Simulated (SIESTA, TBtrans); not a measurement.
# Transport through 5 atomic layers of ZnS(001), S-terminated, between Pd(100) leads (relaxed at zero bias, lead layers held), part 2 of 3

Aim: how much does the transmission of 5 atomic layers of ZnS(001), S-terminated, between Pd(100) leads (relaxed at zero bias, lead layers held) hang on the level of theory, and what does each level cost? The current runs along the third cell vector; the first and last atoms are layers of the leads.

SIESTA 5.4.2 and TBtrans 5.4.2; PBE, numerical atomic orbitals (DZP), PseudoDojo norm-conserving files converted to PSML; other levels are named step by step (the session's first sound run).

So far. Step 2 (Relaxation with the leads held): The path lists 4 of the run's 5 geometries; the energy of the last one is missing from the table. From the first geometry to the last the energy changes by -0.145 eV. Step 3 (The electrode): SIESTA lists orbital radii in bohr. The longest on the lead's atoms, 7.50 bohr, is 3.97 Å, so two such orbitals overlap up to 7.94 Å; the nearest atoms of layers two apart are 10.05 Å apart.

In doubt: a PseudoDojo file used here is known to give poor structures and forces, which bears on pressures, cells, forces and phonons.

## Step 4: The junction at zero bias, case PBE, DZP, periodic

This step: PBE, numerical atomic orbitals (DZP), PseudoDojo norm-conserving files converted to PSML; periodic run of the junction (SIESTA 5.4.2).

System of this step: 5 atomic layers of ZnS(001), S-terminated, between Pd(100) leads as built, then relaxed. The cell holds 31 atoms: 26 Pd, 3 S and 2 Zn. Cell: a = 3.940 Å, b = 3.940 Å, c = 32.123 Å, α = 90.0°, β = 90.0°, γ = 90.0°. Regions: left electrode layer, 8 atoms (8 Pd); scattering region, 15 atoms (10 Pd, 3 S and 2 Zn); right electrode layer, 8 atoms (8 Pd). The structure's axis is c.

The junction runs as a periodic cell, and its Hamiltonian is saved for the transmission.

Input file DEV.fdf:

```
SystemLabel DEV
NumberOfAtoms 31
NumberOfSpecies 3
%block ChemicalSpeciesLabel
  1 46 Pd
  2 16 S
  3 30 Zn
%endblock ChemicalSpeciesLabel
LatticeConstant 1.0 Ang
%block LatticeVectors
  3.940000 0.000000 0.000000
  0.000000 3.940000 0.000000
  0.000000 0.000000 32.123127
%endblock LatticeVectors
AtomicCoordinatesFormat Ang
%block AtomicCoordinatesAndAtomicSpecies
  0.000000 0.000000 0.985000 1
  1.970000 1.970000 0.985000 1
  1.970000 0.000000 2.955000 1
  0.000000 1.970000 2.955000 1
  0.000000 0.000000 4.925000 1
  1.970000 1.970000 4.925000 1
  1.970000 0.000000 6.895000 1
  0.000000 1.970000 6.895000 1
  0.000000 0.000000 8.894078 1
  1.970000 1.970000 8.829412 1
  1.970000 -0.000000 10.803983 1
  0.000000 1.970000 10.936809 1
  0.000000 -0.000000 12.375540 2
  1.970000 -0.000000 13.753013 3
  1.970000 1.970000 15.076565 2
  0.000000 1.970000 16.399017 3
  0.000000 0.000000 17.777439 2
  1.970000 -0.000000 19.216724 1
  -0.000000 1.970000 19.348145 1
  -0.000000 0.000000 21.260179 1
  1.970000 1.970000 21.322296 1
  1.970000 -0.000000 23.263393 1
  -0.000000 1.970000 23.258671 1
  0.000000 0.000000 25.228127 1
  1.970000 1.970000 25.228127 1
  1.970000 0.000000 27.198127 1
  0.000000 1.970000 27.198127 1
  0.000000 0.000000 29.168127 1
  1.970000 1.970000 29.168127 1
  1.970000 0.000000 31.138127 1
  0.000000 1.970000 31.138127 1
%endblock AtomicCoordinatesAndAtomicSpecies
XC.Functional GGA
XC.Authors PBE
PAO.BasisSize DZP
PAO.EnergyShift 0.01 Ry
PAO.SplitNorm 0.15
Mesh.Cutoff 300 Ry
ElectronicTemperature 300 K
Spin non-polarized
MaxSCFIterations 200
SCF.MustConverge true
SCF.DM.Tolerance 0.0001
SCF.H.Tolerance 0.001 eV
SCF.Mixer.Method Pulay
SCF.Mixer.Weight 0.05
SCF.Mixer.History 10
WriteMullikenPop 1
%block kgrid.MonkhorstPack
  8 0 0 0.0
  0 8 0 0.0
  0 0 2 0.0
%endblock kgrid.MonkhorstPack
%block TS.Elecs
  Left
  Right
%endblock TS.Elecs
%block TS.Elec.Left
  HS ELEC.TSHS
  DM-init bulk
  chemical-potential Left
  semi-inf-direction -A3
  electrode-position 1
  bulk true
  Eta 0.0001 eV
  Out-of-core true
  tbt.Out-of-core false
%endblock TS.Elec.Left
%block TS.Elec.Right
  HS ELEC.TSHS
  DM-init bulk
  chemical-potential Right
  semi-inf-direction +A3
  electrode-position end -1
  bulk true
  Eta 0.0001 eV
  Out-of-core true
  tbt.Out-of-core false
%endblock TS.Elec.Right
%block TS.ChemPots
  Left
  Right
%endblock TS.ChemPots
%block TS.ChemPot.Left
  mu V/2
  contour.eq
    begin
      C-Left
      T-Left
    end
%endblock TS.ChemPot.Left
%block TS.Contour.C-Left
  part circle
  from -150.0 eV + V/2 to -10 kT + V/2
  points 40
  method g-legendre
%endblock TS.Contour.C-Left
%block TS.Contour.T-Left
  part tail
  from prev to inf
  points 10
  method g-fermi
%endblock TS.Contour.T-Left
%block TS.ChemPot.Right
  mu -V/2
  contour.eq
    begin
      C-Right
      T-Right
    end
%endblock TS.ChemPot.Right
%block TS.Contour.C-Right
  part circle
  from -150.0 eV - V/2 to -10 kT - V/2
  points 40
  method g-legendre
%endblock TS.Contour.C-Right
%block TS.Contour.T-Right
  part tail
  from prev to inf
  points 10
  method g-fermi
%endblock TS.Contour.T-Right
TS.Elecs.Neglect.Principal true
TS.Contours.Eq.Pole 2.5 eV
%block TS.Contours.nEq
  neq
%endblock TS.Contours.nEq
%block TS.Contour.nEq.neq
  part line
  from -|V|/2 - 5 kT to |V|/2 + 5 kT
  delta 0.02 eV
  method mid-rule
%endblock TS.Contour.nEq.neq
Diag.ParallelOverK true
SaveElectrostaticPotential true
DM.UseSaveDM true
SolutionMethod diagon
TS.HS.Save true
```

Started as:

```
$ OMP_NUM_THREADS=1 mpirun -n 4 siesta DEV.fdf > periodic.scf0.out
```

What it wrote:

```text
[set-up: chosen lines alone; mixer, timer, moment and ruler lines and repeats of a warning are left out throughout]
                           *  WELCOME TO SIESTA  *
reinit: Reading from file DEV.fdf
reinit: System Label: DEV
Semicore shell(s) with  8 electrons included in the valence for Pd
Semicore shell(s) with  8 electrons included in the valence for Zn
# WARNING: This information might be incomplete!
siesta: System type = bulk
initatomlists: Number of atoms, orbitals, and projectors:     31   571   558
redata: Spin configuration                          = none
redata: Mesh Cutoff                                 =   300.0000 Ry
redata: Max. number of SCF Iter                     =      200
Total number of electrons:   526.000000
siesta: k-grid: Number of k-points = 77
Attempting to read DM from file... Failed...
InitMesh: MESH = 48 x 48 x 360 = 829440
InitMesh: Mesh cutoff (required, used) =   300.000   347.113 Ry
[...]
iscf     Eharris(eV)        E_KS(eV)     FreeEng(eV)     dDmax    Ef(eV) dHmax(eV)
   scf:    1   -83252.693328   -99870.889076   -99870.900041  1.943789 -3.428220734.196943
   scf:    2   812534.349629   173664.873360   173664.832622103.211606  4.574355**********
   scf:    3  -115882.251648  -102277.900833  -102277.973471102.001723 -2.096696387.840038
   scf:    4  -105857.997118  -107130.229984  -107130.328275  3.782941 -3.718317222.326261
   scf:    5  -106510.125917  -107833.830727  -107833.943415  1.587130 -3.985384101.615077
   scf:    6  -107385.950167  -107771.912151  -107772.022262  0.155176 -4.003360116.531482
   scf:    7  -108070.853679  -108071.554540  -108071.681211  0.177926 -4.108748 27.398007
   scf:    8  -106807.131525  -107682.860981  -107682.966949  0.284653 -4.275092120.449508
   scf:    9  -108120.299818  -108067.386111  -108067.509203  0.194276 -4.365948 23.813603
   scf:   10  -107668.551616  -107950.117779  -107950.230713  0.133333 -4.420023 95.093593
   scf:   11  -108128.310375  -108052.861859  -108052.992756  0.077835 -4.460723 55.264574
   scf:   12  -107830.533018  -108037.711901  -108037.815430  0.211477 -4.793071 34.183275
   scf:   13  -107887.300183  -107995.174651  -107995.293271  0.090365 -4.825472 78.023950
   scf:   14  -108080.612242  -108043.303403  -108043.429594  0.063256 -4.753592 59.652314
   scf:   15  -108116.450224  -108105.234340  -108105.368013  0.084401 -4.728474  7.137874
   scf:   16  -108097.306536  -108102.255562  -108102.389877  0.019906 -4.775561 15.821042
   scf:   17  -108106.958042  -108104.972690  -108105.107323  0.020253 -4.787061  9.816390
   scf:   18  -108098.244668  -108104.949839  -108105.084450  0.047591 -4.824865  9.735876
   scf:   19  -108105.162821  -108105.082670  -108105.217921  0.005405 -4.832572  9.660424
   scf:   20  -108106.857350  -108106.733410  -108106.869626  0.018091 -4.832438  0.362829
   scf:   21  -108106.735055  -108106.736914  -108106.873687  0.002658 -4.835992  0.157135
   scf:   22  -108106.737588  -108106.737476  -108106.874281  0.000694 -4.836119  0.174702
   scf:   23  -108106.736194  -108106.737536  -108106.874500  0.001438 -4.839188  0.185361
   scf:   24  -108106.712837  -108106.731462  -108106.868950  0.003626 -4.842000  0.688428
   scf:   25  -108106.737934  -108106.739368  -108106.876987  0.001331 -4.844048  0.081064
   scf:   26  -108106.740009  -108106.739813  -108106.877737  0.001657 -4.844410  0.030437
   scf:   27  -108106.739699  -108106.739775  -108106.877863  0.000772 -4.844854  0.051693
   scf:   28  -108106.739738  -108106.739759  -108106.877892  0.000220 -4.845067  0.051085
   scf:   29  -108106.739555  -108106.739662  -108106.877950  0.000767 -4.846531  0.052775
   scf:   30  -108106.739101  -108106.739397  -108106.878044  0.001875 -4.850219  0.023719
   scf:   31  -108106.739254  -108106.739332  -108106.878058  0.000487 -4.850856  0.008299
   scf:   32  -108106.739333  -108106.739334  -108106.878061  0.000061 -4.850969  0.007621
   scf:   33  -108106.739329  -108106.739332  -108106.878064  0.000087 -4.851092  0.004471
   scf:   34  -108106.739324  -108106.739329  -108106.878065  0.000054 -4.851179  0.002992
   scf:   35  -108106.739332  -108106.739331  -108106.878068  0.000104 -4.851326  0.003257
   scf:   36  -108106.739336  -108106.739333  -108106.878069  0.000044 -4.851450  0.002213
   scf:   37  -108106.739305  -108106.739319  -108106.878069  0.000114 -4.851731  0.002345
   scf:   38  -108106.739332  -108106.739326  -108106.878069  0.000037 -4.851672  0.001131
   scf:   39  -108106.739326  -108106.739326  -108106.878069  0.000014 -4.851702  0.000768
SCF Convergence by DM+H criterion
max |DM_out - DM_in|         :     0.0000143370
max |H_out - H_in|      (eV) :     0.0007676251
SCF cycle converged after 39 iterations
[...]
siesta: E_KS(eV) =          -108106.7393
[...]
Max    0.175111    constrained
[...]
siesta: Final energy (eV):
siesta:  Band Struct. =  -17115.780693
siesta:       Kinetic =   37471.198636
siesta:       Hartree =   59500.050098
siesta:         Edftu =       0.000000
siesta:       Eso     =       0.000000
siesta:    Ext. field =       0.000000
siesta:         Exch. =  -15506.840622
siesta:         Corr. =    -935.636261
siesta:     Bulk bias =       0.000000
siesta:   Exch.-corr. =  -16442.476884
siesta:  Ion-electron = -159589.331960
siesta:       Ion-ion =  -29046.179216
siesta:       Ekinion =       0.000000
siesta: D3 dispersion =       0.000000
siesta:         Total = -108106.739326
siesta:         Fermi =      -4.851702
siesta: Atomic forces (eV/Ang):
siesta:      1   -0.000000   -0.000000    0.014555
siesta:      2    0.000000    0.000000    0.002343
siesta:      3   -0.000000   -0.000000    0.018306
siesta:      4   -0.000000   -0.000000    0.000875
siesta:      5   -0.000000   -0.000000   -0.063198
siesta:      6   -0.000000   -0.000000    0.042680
siesta:      7   -0.000000   -0.000000   -0.000671
siesta:      8   -0.000000   -0.000000   -0.050014
siesta:      9   -0.000000    0.000000    0.030725
siesta:     10    0.000000    0.000000    0.074429
siesta:     11    0.000000   -0.000000   -0.029410
siesta:     12    0.000000   -0.000000    0.170803
siesta:     13    0.000000   -0.000000   -0.051085
siesta:     14   -0.000000   -0.000000    0.002852
siesta:     15    0.000000    0.000000   -0.004268
siesta:     16    0.000000   -0.000000    0.000046
siesta:     17   -0.000000   -0.000000    0.048693
siesta:     18    0.000000   -0.000000   -0.175111
siesta:     19   -0.000000   -0.000000    0.034087
siesta:     20   -0.000000   -0.000000   -0.029587
siesta:     21   -0.000000   -0.000000   -0.051298
siesta:     22   -0.000000   -0.000000   -0.003734
siesta:     23   -0.000000   -0.000000   -0.009940
siesta:     24    0.000000   -0.000000    0.080405
siesta:     25   -0.000000   -0.000000   -0.024935
siesta:     26   -0.000000    0.000000   -0.000771
siesta:     27   -0.000000   -0.000000   -0.016941
siesta:     28    0.000000    0.000000   -0.016023
siesta:     29   -0.000000   -0.000000   -0.003685
siesta:     30    0.000000    0.000000   -0.012869
siesta:     31   -0.000000    0.000000    0.009255
siesta: ----------------------------------------
siesta:    Tot   -0.000000   -0.000000   -0.013488
[...]
WARNING: BASIS_ENTHALPY and BASIS_HARRIS_ENTHALPY files are deprecated. They will be removed in future releases.
[...]
Mulliken Atomic Populations:
Atom #   charge [q] valence [e]  Species
     1     0.000766   17.999234  Pd
     2    -0.001542   18.001542  Pd
     3     0.000548   17.999452  Pd
     4     0.002173   17.997827  Pd
     5     0.001469   17.998531  Pd
     6    -0.000356   18.000356  Pd
     7     0.002818   17.997182  Pd
     8     0.011361   17.988639  Pd
     9    -0.050302   18.050302  Pd
    10    -0.041633   18.041633  Pd
    11    -0.046302   18.046302  Pd
    12    -0.075775   18.075775  Pd
    13    -0.114633    6.114633  S
    14     0.502194   19.497806  Zn
    15    -0.382138    6.382138  S
    16     0.502066   19.497934  Zn
    17    -0.114345    6.114345  S
    18    -0.075577   18.075577  Pd
    19    -0.046300   18.046300  Pd
    20    -0.050319   18.050319  Pd
    21    -0.041829   18.041829  Pd
    22     0.011219   17.988781  Pd
    23     0.002928   17.997072  Pd
    24     0.001279   17.998721  Pd
    25    -0.000318   18.000318  Pd
    26     0.001998   17.998002  Pd
    27     0.000718   17.999282  Pd
    28     0.000680   17.999320  Pd
    29    -0.001607   18.001607  Pd
    30     0.000365   17.999635  Pd
    31     0.000394   17.999606  Pd
--------------------
 Total    -0.000000
[...]
Job completed
Job completed
```

The job ended after 21 min (4 MPI ranks of Intel Xeon Platinum 8259CL at 2.50GHz (Skylake/Cascade Lake), shared host; peak memory 1.5 GiB).

Numbers from this step:

| Item | Value |
| --- | --- |
| free energy | -108106.8781 eV |
| Fermi energy | -4.852 eV |
| orbitals | 571 |
| lead step | 0.001764 eV |

This run is periodic; the leads' self-energies come in only at the next step. Counted from each run's Fermi level, the end layer's on-site energies lie 0.0018 eV from those of the bulk electrode, a small step on average.

[end of part 2 of 3]

[Logs are printed without paths, hosts, clocks, repeated set-up lines and the standing remarks that a program may print on its own settings, such as how far it seeks lower states.]

[Hosts, paths, dates, database ids (printed as entryN), source tags and the programs' standing remarks are cut or masked in the printed files.]

[The hand estimate by Mott's formula is printed only where it lies within 25 % of the full integral.]
